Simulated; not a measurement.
# What went wrong? random alloy of the diamond Si-C (dilute carbon) line, x = 0.0938 (64 atoms)

Program: an electronic-structure code. The cell: 58 Si and 6 C.

File input.yaml:

```yaml
crystal:
  lattice:
    - [10.58099, 0.0, 0.0]
    - [0.0, 10.58099, 0.0]
    - [0.0, 0.0, 10.58099]
  atoms:
    - { symbol: Si, position: [0.00307, 0.99884, 0.999] }
    - { symbol: Si, position: [0.12297, 0.12664, 0.12065] }
    - { symbol: Si, position: [0.0033, 0.24856, 0.2506] }
    - { symbol: Si, position: [0.12453, 0.37776, 0.37111] }
    - { symbol: C, position: [0.24939, 0.99927, 0.25214] }
    - { symbol: Si, position: [0.37292, 0.12467, 0.37334] }
    - { symbol: Si, position: [0.25008, 0.2511, 0.99792] }
    - { symbol: Si, position: [0.37716, 0.3767, 0.12595] }
    - { symbol: Si, position: [0.0017, 0.99871, 0.49977] }
    - { symbol: C, position: [0.12323, 0.12449, 0.626] }
    - { symbol: Si, position: [0.99869, 0.24925, 0.7487] }
    - { symbol: Si, position: [0.1234, 0.37373, 0.87498] }
    - { symbol: C, position: [0.24789, 0.00044, 0.75314] }
    - { symbol: Si, position: [0.3764, 0.12464, 0.87332] }
    - { symbol: Si, position: [0.24859, 0.2532, 0.5001] }
    - { symbol: Si, position: [0.3738, 0.37536, 0.62897] }
    - { symbol: Si, position: [0.00023, 0.50117, 0.00057] }
    - { symbol: Si, position: [0.12433, 0.62284, 0.12434] }
    [... 40 atom lines left out ...]
    - { symbol: Si, position: [0.50008, 0.74957, 0.75252] }
    - { symbol: Si, position: [0.62446, 0.87629, 0.8744] }
    - { symbol: Si, position: [0.74759, 0.50059, 0.75095] }
    - { symbol: Si, position: [0.87744, 0.62479, 0.87383] }
    - { symbol: Si, position: [0.75106, 0.75046, 0.50053] }
    - { symbol: Si, position: [0.87486, 0.87719, 0.6257] }
kpoints:
  mp_grid: { grid: [1, 1, 1] }
hamiltonian:
  xc: pbe
  hubbard: { sites: [{ species: Si, l: p, u_eff: -5.0 }] }
scf:
  occupations: { method: fixed }
  max_iter: 100
output:
  forces: true
```

The run is started by

```bash
dft run input.yaml --threads 4 --pin off --max-ram 8192MiB --backend cpu --events-out ev --progress --plain --runs-dir out
```

Numbers of over 12 decimals in the logs are rounded to 6 here.

The program printed:

```text
Si: projections on atomic orbitals take those of the free atom [Ne] 3s2 3p2, of charge +0.00 (hamiltonian.pseudopotentials.projection_atoms); the dataset's partial waves leave at most 6.1e-8 of an orbital's norm unspanned inside its sphere
C: projections on atomic orbitals take those of the free atom [He] 2s2 2p2, of charge +0.00 (hamiltonian.pseudopotentials.projection_atoms); the dataset's partial waves leave at most 3.7e-9 of an orbital's norm unspanned inside its sphere
Engine: dft, aarch64-unknown-linux-gnu
Pseudopotentials: kind: paw
Pseudopotential: Si, paw, valence charge 4, recommended cutoff 420 eV (normal), Si.paw
Pseudopotential: C, paw, valence charge 4, recommended cutoff 420 eV (normal), C.paw
[... 5 lines on functional and potentials left out ...]
Crystal: 64 atoms, lattice volume = 1184.620 Å³
Basis set: ecut = 420 eV, 23031 PW (Γ), exchange–correlation on 144×144×144 points (8 copies of the dense FFT grid, shifted against one another)
Bands: 192, of which v1, the nominal top of the filled ones, is band 128 counted from 1 (127 counted from 0)
Symmetry: 1 space group operations
Space group: P1 (ITA 1), of the structure as read, at distance tolerance 1.1e-4 Å
k-points: 1
[... 5 lines on functional and potentials left out ...]
Initial density: superposition of atomic densities (chi_scale 0.1, normalization cell, long waves of neutral atoms under a Hubbard term (reshape's long-wave potential 0.48 eV rms, cloud 1.87 Å wide))
Initial wavefunctions: pseudopotential atomic-orbital guess
Functional: x = pbe(κ = 0.804, μ = 0.219515), c = pbe(β = 0.066725)
SCF iter   1: F=—  HF=-38594.281944 eV  |F-HF|=—  |Δ(HF+E_count)|=         —  Δρ=5.17e-2  dr2=3.05e1  ethr=3.10e-3  ⟨swp⟩=5.0  Hψ=672  notcnv=0  defer=60
preconditioner: auto → Resta (q_TF=auto, 2.113 Å⁻¹)  ε∞=5.3  [insulator: Δε(μ)=0.766 eV  Ē_g=8.367 eV  n_scr=178 (ndim 8)  ℏωp=17.3 eV  f_vac=0.000  ε∞_Penn≈5.3]
SCF iter   2: F=—  HF=-38576.672799 eV  |F-HF|=—  |Δ(HF+E_count)|=    1.76e1  Δρ=3.03e-2  dr2=1.08e1  ethr=3.10e-3  ⟨swp⟩=3.0  Hψ=334  notcnv=0  defer=61
SCF iter   3: F=—  HF=-38571.598984 eV  |F-HF|=—  |Δ(HF+E_count)|=    5.07e0  Δρ=1.63e-2  dr2=6.25e0  ethr=3.10e-3  ⟨swp⟩=2.0  Hψ=316  notcnv=0  defer=61
SCF iter   4: F=—  HF=-38570.584123 eV  |F-HF|=—  |Δ(HF+E_count)|=    1.01e0  Δρ=2.77e-3  dr2=1.88e-1  ethr=2.44e-3  ⟨swp⟩=2.0  Hψ=261  notcnv=0  defer=60
SCF iter   5: F=—  HF=-38570.615559 eV  |F-HF|=—  |Δ(HF+E_count)|=   3.14e-2  Δρ=1.28e-3  dr2=3.26e-2  ethr=7.33e-5  ⟨swp⟩=3.0  Hψ=330  notcnv=0  defer=62
SCF iter   6: F=—  HF=-38570.626903 eV  |F-HF|=—  |Δ(HF+E_count)|=   1.13e-2  Δρ=5.85e-4  dr2=7.08e-3  ethr=1.28e-5  ⟨swp⟩=2.0  Hψ=260  notcnv=0  defer=62
SCF iter   7: F=—  HF=-38570.628198 eV  |F-HF|=—  |Δ(HF+E_count)|=   1.29e-3  Δρ=3.16e-4  dr2=1.93e-3  ethr=2.77e-6  ⟨swp⟩=2.0  Hψ=260  notcnv=0  defer=62
SCF iter   8: F=—  HF=-38570.628549 eV  |F-HF|=—  |Δ(HF+E_count)|=   3.51e-4  Δρ=1.08e-4  dr2=2.15e-4  ethr=7.55e-7  ⟨swp⟩=2.0  Hψ=258  notcnv=0  defer=59
SCF iter   9: F=—  HF=-38570.628616 eV  |F-HF|=—  |Δ(HF+E_count)|=   6.71e-5  Δρ=5.04e-5  dr2=4.88e-5  ethr=8.40e-8  ⟨swp⟩=2.0  Hψ=258  notcnv=0  defer=55
SCF iter  10: F=—  HF=-38570.629161 eV  |F-HF|=—  |Δ(HF+E_count)|=   5.45e-4  Δρ=1.23e-5  dr2=2.40e-6  ethr=1.90e-8  ⟨swp⟩=2.0  Hψ=235  notcnv=0  defer=55
SCF iter  11: F=—  HF=-38570.629164 eV  |F-HF|=—  |Δ(HF+E_count)|=   2.91e-6  Δρ=5.25e-6  dr2=3.99e-7  ethr=9.39e-10  ⟨swp⟩=2.0  Hψ=265  notcnv=0  defer=55
SCF iter  12: F=-38570.629165 eV  HF=-38570.629165 eV  |F-HF|=3.28e-8  |Δ(HF+E_count)|=   5.59e-7  Δρ=1.78e-6  dr2=5.32e-8  ethr=3.91e-11  ⟨swp⟩=4.0  Hψ=577  notcnv=0
SCF 1 converged in 12 iterations: F = -38570.629165 eV  dr2 = 5.32e-8
[...]
SCF converged after 12 iterations
Free energy (F): -38570.629165 eV
Harris-Foulkes:  -38570.629165 eV  (|F-HF|=3.28e-8)
Internal energy: -38570.629165 eV  (E = F + TS)
E sigma→0 (E₀):  -38570.629165 eV
Fermi energy:    6.390341 eV
--- Per-component energies (eV) ---
  E_band       = 304.692054
  E_kinetic    = 2866.144362
  E_local      = -2169.116184  (includes V_loc(G=0)·N_el)
  E_nonlocal   = 1674.371914
  E_hartree    = 603.330918
  E_xc         = -3485.362656
  E_vxc        = -3063.703995  (∫ρ·V_xc dr)
  E_hubbard    = -215.939796  (on-site DFT+U / exact-exchange correction)
  E_vhub       = -26.880939  (the Hubbard potential's part of the band-sum identity)
  E_paw        = -30339.036303  (= ΣΔE_a)
  E_vpaw       = -182.784166  (= ΣTr[D̂ρ^β])
  E_aug_tail   = 0.000359  (compensation charges beyond the density's cutoff)
  E_ewald      = -7505.021779
  E_smearing   = -0.000000  (= −TS)
  E_closure    = -0.000000  (closes the sum)
  Σ components = -38570.629165   (vs F -38570.629165, Δ=0.00e0)
--- Forces (eV/Å), atoms counted from 1 ---
  atom   1  Si    -0.70270993     0.23535771    -0.11571725
  atom   2  Si     2.00746876    -1.58076977     1.84059931
  atom   3  Si    -0.53923068     0.35881298    -0.44997490
  atom   4  Si    -0.11409822    -0.25284902     0.87639746
  atom   5  C      0.21976242    -0.04453140    -0.08215034
  atom   6  Si     0.06722225    -0.10610629    -2.81646099
  atom   7  Si     0.53449290    -0.17841627     0.28037595
  atom   8  Si     1.32759251    -1.88599670     1.57489188
  atom   9  Si     1.44300029     1.98001197     1.63970991
  atom  10  C     -0.04105843     0.05602450    -0.01510244
  atom  11  Si     1.85759083    -1.62604736    -1.55819192
  atom  12  Si     0.07488312     0.14676036    -0.28323773
  atom  13  C      0.15906180    -0.03410775    -0.19271794
  atom  14  Si    -1.97092364    -1.24573150    -1.65492670
[...]
atom  63  Si     0.15434510     0.08370265    -0.38742294
  atom  64  Si     0.04772952     0.01693422     0.09693458
  max |Σ_I F_I| component: 5.19e-5 eV/Å
Occupation matrices written to <dir>
```

The job ended after 8.3 s (4 threads of Arm Neoverse V1, shared host; peak memory 1 GiB).

Against a sound run (Kohn-Sham DFT, PBE, PAW (set soft_2), plane waves):

- r.m.s. difference of force components: 37.45 meV/Å
- longest difference of force vectors: 161.4 meV/Å
- force difference over r.m.s. force: 3.624 %

What is at fault here, and what would mend it?

A negative U: hamiltonian.hubbard.sites = [{"species": "Si", "l": "p", "u_eff": -5.0}].

The fix is to take out hamiltonian.hubbard.sites.

The run converged all the same, so the exit status doesn't show the fault.

[Logs are printed without paths, hosts, clocks, repeated set-up lines and the standing remarks that a program may print on its own settings, such as how far it seeks lower states.]

[Hosts, paths, dates, database ids (printed as entryN), source tags and the programs' standing remarks are cut or masked in the printed files.]
